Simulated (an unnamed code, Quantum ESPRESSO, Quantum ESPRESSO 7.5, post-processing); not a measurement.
# Charging 2H-WSTe, 1 layer

Wanted: the capacitance of 2H-WSTe, 1 layer by the effective screening medium.

Calculated with Quantum ESPRESSO 7.5; plane-wave DFT, PBE, GBRV ultrasoft pseudopotentials (geometry by the unnamed code with PAW datasets; geometry under PBE).

Report form: the programs' logs are mostly left out.

## 1. Starting point

The cell holds 3 atoms: 1 Te, 1 W and 1 S. Its edges and angles: a = 3.365 Å, b = 3.365 Å, c = 19.714 Å, α = 90.0°, β = 90.0°, γ = 120.0°. It derives from WSTe. Vacuum lies along c.

This sheet is a model structure: its symmetry is held, and its stability is not tested here.

## 2. Geometry from the unnamed code

The geometry comes first, from a plane-wave PAW code, so that the later runs on this slab share one structure.

The input, input.yaml:

```yaml
crystal:
  lattice:
    - [3.365, 0.0, 0.0]
    - [-1.6825, 2.9141754837, 0.0]
    - [0.0, 0.0, 19.7136501912]
  atoms:
    - { symbol: Te, position: [0.3333333333, 0.6666666667, 0.4058101834] }
    - { symbol: W, position: [0.0, 0.0, 0.5121389816] }
    - { symbol: S, position: [0.3333333333, 0.6666666667, 0.5941898166] }
kpoints:
  mp_grid: { grid: [12, 12, 1] }
hamiltonian:
  xc: pbe
scf:
  occupations: { method: fermi_dirac, width: 0.05 }
  convergence: { dr2_threshold: 1.0e-08 }
efield:
  axis: 3
  dipole_correction: true
  ramp_position: 0.97
  ramp_width: 0.04
relax:
  f_tol: 0.01
  cell: { fix: [c, alpha, beta] }
output:
  write_potential: true
  write_density: true
  volumetric_format: npy
```

Started as:

```sh
dft run input.yaml --threads 4 --pin off --max-ram 8192MiB --backend cpu --events-out ev --progress --plain --runs-dir out
```

The job ended after 11 s (4 threads of Arm Neoverse V2, shared host; peak memory 0.5 GiB).

Step by step:

```
step  energy less that of the first step (eV)  largest force component (eV/Å)  pressure (GPa)  volume (Å³)
   1                                   0.0000                          2.0414           -3.51       193.32
   2                                  -0.3280                          0.8224            0.92       191.64
   3                                  -0.3492                          0.1621           -0.36       194.84
   4                                  -0.3513                          0.0210           -0.02       193.41
   5                                  -0.3513                          0.0020            0.00       193.49
  6*                                  -0.3513                          0.0021            0.00       193.49
```

Relaxation steps marked * repeat the geometry before them on a plane-wave basis chosen anew for their cell, so energy and pressure can jump there.

Forces are held to the 6 operations that the run works with; a distortion that breaks them can't arise in this run.

```
cell as run  before  after  change
      a (Å)   3.365  3.366  +0.0 %
      b (Å)   3.365  3.366  +0.0 %
```

The atoms that moved most (Å, along periodic axes as changes of fractional coordinates times the final cell, across vacuum about the mean position):

```
atom     dx     dy      dz  length
 Te1  0.000  0.000   0.169   0.169
  S3  0.000  0.000  -0.153   0.153
  W2  0.000  0.000  -0.016   0.016
```

The relaxed structure:

```xyz
3
Lattice="3.3665 0.0000 0.0000 -1.6832 2.9155 0.0000 0.0000 0.0000 19.7137" Properties=species:S:1:pos:R:3
Te    0.0000    1.9436    8.1687
W     0.0000    0.0000   10.0803
S     0.0000    1.9436   11.5608
```

This step gave:

| Quantity | Value |
| --- | --- |
| free energy | -18267.9592 eV |
| Fermi energy | 1.351 eV |
| gap by band count | 1.216 eV |
| symmetry operations | 6 |
| dipole along the normal | -0.07677 e·Å |
| vacuum level at the upper face over a Fermi level inside the gap | 5.092 eV |
| vacuum level at the lower face over a Fermi level inside the gap | 3.677 eV |

## 3. Self-consistent run: charge -0.0294 e

ESM with bc3 puts vacuum below and a metal electrode at the cell's upper end, z = c/2, which holds the counter charge and sets the zero of potential. tot_charge counts missing electrons, so a negative value adds electrons. The energies and forces that the log prints for charged cells are not used here.

Level of this step: plane-wave DFT, PBE, GBRV ultrasoft pseudopotentials (Quantum ESPRESSO 7.5).

The input, q0.in:

```
&control
  prefix = 'q0'
  outdir = './out'
  pseudo_dir = './pseudo'
  calculation = 'scf'
  tprnfor = .true.
/
&system
  ibrav = 0
  nat = 3
  ntyp = 3
  ecutwfc = 40
  ecutrho = 200
  occupations = 'smearing'
  smearing = 'fd'
  degauss = 0.004
  assume_isolated = 'esm'
  esm_bc = 'bc3'
  tot_charge = -0.0294
/
&electrons
  conv_thr = 1e-08
  mixing_beta = 0.4
  electron_maxstep = 120
  mixing_mode = 'local-TF'
/
ATOMIC_SPECIES
  Te  127.6000  te_pbe_v1.uspp.F.UPF
  W   183.8400  w_pbe_v1.2.uspp.F.UPF
  S   32.0600  s_pbe_v1.4.uspp.F.UPF
CELL_PARAMETERS angstrom
  3.36648409563339 0.00000000000000 -0.00000000000000
  -1.68324204781669 2.91546074825479 -0.00000000000000
  -0.00000000000000 -0.00000000000000 19.71365019120000
ATOMIC_POSITIONS crystal
  Te  0.333333333333 0.666666666667 0.066143087497
  W   -0.000000000000 -0.000000000000 0.163112737058
  S   0.333333333333 0.666666666667 0.238214550070
K_POINTS automatic
  30 30 1 0 0 0
```

Started as:

```sh
OMP_NUM_THREADS=1 mpirun -n 4 pw.x -nk 4 -in q0.in > q0.out
```

Numbers from this step:

```
Fermi energy                                                   : -2.277 eV
vacuum line at the lower end of the cell, over the Fermi level : 3.129 eV
slope of the potential above                                   : -0.5391 eV/Å
vacuum line at the upper end of the cell, over the Fermi level : 2.278 eV
```

The potential energy, planar mean oscillates, so the rows of the table below give means over windows of 1 Å about each position, cut where the curve ends. Its maxima inside the range that stand out by 2 % of the span (Å: eV): 1.3: 22.0, 4.0: -7.72, 6.6: 3.89. Its minima: 0.3: -1.13, 3.2: -11.9, 4.6: -13.0.

Electrostatic potential energy of an electron; zero at the Fermi level. Table of potential energy, planar mean by z; means over each step:

z (Å), potential energy, planar mean (eV) and a bar from the least value:
```
       -9        3.1 #################
       -8        3.1 #################
       -7        3.1 #################
       -6        3.1 #################
       -5        3.1 #################
       -4        3.1 #################
       -3        3.1 #################
       -2        3.1 #################
       -1        3.0 ################
        0        1.0 ##############
        1       14.0 ##############################
        2        3.2 #################
        3      -10.4 
        4       -9.4 #
        5       -7.9 ###
        6        3.1 #################
        7        3.8 #################
        8        3.3 #################
        9        2.7 ################
```

The run needed 33 iterations to bring the estimated error under 1e-08 Ry.

Inside the slab this potential holds the local part of the pseudopotentials, which can be repulsive at the nuclei; only its value in the vacuum has a meaning of its own.

Gauss's law asks for a slope of 180.95 q/A = -0.542 eV/Å in the gap; the run gives -0.539.

## 4. SCF with pw.x: charge -0.0147 e

The charge is stepped; where the run before has converged, its density is the start.

q1.in is the input of step 3 with these lines changed:

```diff
@@ -1,3 +1,3 @@
 &control
-  prefix = 'q0'
+  prefix = 'q1'
   outdir = './out'
@@ -18,3 +18,3 @@
   esm_bc = 'bc3'
-  tot_charge = -0.0294
+  tot_charge = -0.0147
 /
@@ -25,2 +25,3 @@
   mixing_mode = 'local-TF'
+  startingpot = 'file'
 /
```

Started as:

```sh
cp -r out/q0.save out/q1.save
OMP_NUM_THREADS=1 mpirun -n 4 pw.x -nk 4 -in q1.in > q1.out
```

This step gave:

```
Fermi energy                                                   : -3.437 eV
vacuum line at the lower end of the cell, over the Fermi level : 3.154 eV
slope of the potential above                                   : -0.2695 eV/Å
vacuum line at the upper end of the cell, over the Fermi level : 3.438 eV
```

The electrode's potential over the Fermi level goes from 2.278 to 3.438 eV, the far face's from 3.129 to 3.154 eV.

## 5. Self-consistent run

q2.in is the input of step 4 with these lines changed:

```diff
@@ -1,3 +1,3 @@
 &control
-  prefix = 'q1'
+  prefix = 'q2'
   outdir = './out'
@@ -18,3 +18,3 @@
   esm_bc = 'bc3'
-  tot_charge = -0.0147
+  tot_charge = 0.0
 /
```

Started as:

```sh
cp -r out/q1.save out/q2.save
OMP_NUM_THREADS=1 mpirun -n 4 pw.x -nk 4 -in q2.in > q2.out
```

Hardware: 4 MPI ranks.

Read from the output:

- Fermi energy: -5.090 eV
- vacuum line at the lower end of the cell, over the Fermi level: 3.657 eV
- slope of the potential above: 2.41e-4 eV/Å
- vacuum line at the upper end of the cell, over the Fermi level: 5.090 eV

The run needed 20 iterations to bring the estimated error under 1e-08 Ry.

The electrode's potential over the Fermi level goes from 3.438 to 5.090 eV, the far face's from 3.154 to 3.657 eV. The neutral sheet has a gap, in which the smearing places the Fermi level.

## 6. Self-consistent run: charge 0.0147 e

q3.in is the input of step 5 with these lines changed:

```diff
@@ -1,3 +1,3 @@
 &control
-  prefix = 'q2'
+  prefix = 'q3'
   outdir = './out'
@@ -18,3 +18,3 @@
   esm_bc = 'bc3'
-  tot_charge = 0.0
+  tot_charge = 0.0147
 /
```

Started as:

```sh
cp -r out/q2.save out/q3.save
OMP_NUM_THREADS=1 mpirun -n 4 pw.x -nk 4 -in q3.in > q3.out
```

This step gave:

- Fermi energy: -6.710 eV
- vacuum line at the lower end of the cell, over the Fermi level: 4.165 eV
- slope of the potential above: 0.2700 eV/Å
- vacuum line at the upper end of the cell, over the Fermi level: 6.709 eV

The electrode's potential over the Fermi level goes from 5.090 to 6.709 eV, the far face's from 3.657 to 4.165 eV. The neutral sheet has a gap, in which the smearing places the Fermi level.

## 7. Ground state: charge 0.0294 e

q4.in is the input of step 6 with these lines changed:

```diff
@@ -1,3 +1,3 @@
 &control
-  prefix = 'q3'
+  prefix = 'q4'
   outdir = './out'
@@ -18,3 +18,3 @@
   esm_bc = 'bc3'
-  tot_charge = 0.0147
+  tot_charge = 0.0294
 /
```

Started as:

```sh
cp -r out/q3.save out/q4.save
OMP_NUM_THREADS=1 mpirun -n 4 pw.x -nk 4 -in q4.in > q4.out
```

Numbers from this step:

```
Fermi energy                                                   : -7.860 eV
vacuum line at the lower end of the cell, over the Fermi level : 4.193 eV
slope of the potential above                                   : 0.5398 eV/Å
vacuum line at the upper end of the cell, over the Fermi level : 7.858 eV
```

The electrode's potential over the Fermi level goes from 6.709 to 7.858 eV, the far face's from 4.165 to 4.193 eV.

## 8. Self-consistent run: charge 0.0588 e

q5.in is the input of step 7 with these lines changed:

```diff
@@ -1,3 +1,3 @@
 &control
-  prefix = 'q4'
+  prefix = 'q5'
   outdir = './out'
@@ -18,3 +18,3 @@
   esm_bc = 'bc3'
-  tot_charge = 0.0294
+  tot_charge = 0.0588
 /
```

Started as:

```sh
cp -r out/q4.save out/q5.save
OMP_NUM_THREADS=1 mpirun -n 4 pw.x -nk 4 -in q5.in > q5.out
```

Numbers from this step:

```
Fermi energy                                                   : -10.15 eV
vacuum line at the lower end of the cell, over the Fermi level : 4.215 eV
slope of the potential above                                   : 1.079 eV/Å
vacuum line at the upper end of the cell, over the Fermi level : 10.14 eV
```

The electrode's potential over the Fermi level goes from 7.858 to 10.145 eV, the far face's from 4.193 to 4.215 eV.

Gauss's law asks for a slope of 180.95 q/A = 1.084 eV/Å in the gap; the run gives 1.079.

Each curve counts from the Fermi level of its own run.

The potential energy (potential at -0.0294 e) oscillates, so the rows of the table below give means over windows of 1 Å about each position, cut where the curve ends. Its maxima inside the range that stand out by 2 % of the span (Å: eV): 1.3: 22.0, 4.0: -7.72, 6.6: 3.89. Its minima: 0.3: -1.13, 3.2: -11.9, 4.6: -13.0.

The runs together. Potential energy against z; means over each step:

```
z (Å)  potential at -0.0294 e (eV)  potential at -0.0147 e (eV)  potential at 0 e (eV)  potential at 0.0147 e (eV)  potential at 0.0294 e (eV)  potential at 0.0588 e (eV)
   -9                         3.13                         3.15                   3.66                        4.16                        4.19                        4.21
   -8                         3.13                         3.15                   3.66                        4.16                        4.19                        4.21
   -7                         3.13                         3.15                   3.66                        4.16                        4.19                        4.21
   -6                         3.13                         3.15                   3.66                        4.16                        4.19                        4.21
   -5                         3.13                         3.15                   3.66                        4.16                        4.19                        4.21
   -4                         3.13                         3.15                   3.66                        4.16                        4.19                        4.21
   -3                         3.13                         3.15                   3.66                        4.16                        4.19                        4.21
   -2                         3.12                         3.14                   3.65                        4.16                        4.18                        4.20
   -1                         2.97                         3.00                   3.50                        4.01                        4.04                        4.06
    0                        0.973                         1.00                   1.51                        2.01                        2.04                        2.06
    1                         14.0                         14.0                   14.5                        15.0                        15.0                        15.0
    2                         3.23                         3.26                   3.78                        4.28                        4.30                        4.32
    3                        -10.4                        -10.4                  -9.85                       -9.35                       -9.32                       -9.30
    4                        -9.35                        -9.30                  -8.78                       -8.27                       -8.24                       -8.22
    5                        -7.87                        -7.80                  -7.25                       -6.72                       -6.67                       -6.61
    6                         3.11                         3.29                   3.95                        4.58                        4.73                        5.02
    7                         3.75                         4.15                   5.04                        5.89                        6.27                        7.02
    8                         3.28                         3.94                   5.09                        6.21                        6.85                        8.13
    9                         2.74                         3.67                   5.09                        6.48                        7.40                        9.22
```

## 9. Potential against charge, and the capacitance

Electrode's potential less the Fermi level against charge of the slab:

```
charge of the slab (1e13 e/cm²)  electrode's potential less the Fermi level (eV)
                          -3.00                                             2.28
                          -1.50                                             3.44
                           0.00                                             5.09
                           1.50                                             6.71
                           3.00                                             7.86
                           5.99                                             10.1
```

Slopes between neighbouring charges; a slope that includes zero charge spans the gap. Table of differential capacitance by charge of the slab:

```
charge of the slab (1e13 e/cm²)  differential capacitance (μF/cm²)
                          -2.25                               2.07
                          -0.75                               1.45
                           0.75                               1.48
                           2.25                               2.09
                           4.49                               2.10
```

## 10. Ground state: between two electrodes with a field of 0.004 Ry/bohr

bc2 puts electrodes at both ends of the cell; esm_efield times the cell length sets the bias between them, and the slab stays neutral.

bc2.in is the input of step 8 with these lines changed:

```diff
@@ -1,3 +1,3 @@
 &control
-  prefix = 'q5'
+  prefix = 'bc2'
   outdir = './out'
@@ -17,7 +17,7 @@
   assume_isolated = 'esm'
-  esm_bc = 'bc3'
-  tot_charge = 0.0588
+  esm_bc = 'bc2'
+  esm_efield = 0.004
 /
 &electrons
-  conv_thr = 1e-08
+  conv_thr = 1e-07
   mixing_beta = 0.4
@@ -25,3 +25,2 @@
   mixing_mode = 'local-TF'
-  startingpot = 'file'
 /
@@ -36,5 +35,5 @@
 ATOMIC_POSITIONS crystal
-  Te  0.333333333333 0.666666666667 0.066143087497
-  W   -0.000000000000 -0.000000000000 0.163112737058
-  S   0.333333333333 0.666666666667 0.238214550070
+  Te  0.333333333333 0.666666666667 -0.086035731287
+  W   -0.000000000000 -0.000000000000 0.010933918275
+  S   0.333333333333 0.666666666667 0.086035731287
 K_POINTS automatic
```

Started as:

```sh
OMP_NUM_THREADS=1 mpirun -n 4 pw.x -nk 4 -in bc2.in > bc2.out
```

Numbers from this step:

- Fermi energy: -3.325 eV
- slope of the potential below: -0.2472 eV/Å
- vacuum line at the lower end of the cell, over the Fermi level: 5.353 eV
- slope of the potential above: -0.2471 eV/Å
- vacuum line at the upper end of the cell, over the Fermi level: 3.325 eV

(Part 1 of 2 ends here.)

[Logs are printed without paths, hosts, clocks, repeated set-up lines and the standing remarks that a program may print on its own settings, such as how far it seeks lower states.]

[Hosts, paths, dates, database ids (printed as entryN), source tags and the programs' standing remarks are cut or masked in the printed files.]

[Maps of the electrostatic potential energy from the unnamed code leave out the sawtooth potential of an applied field or a dipole correction, so their vacuum need not be flat; planar profiles and work functions include it.]
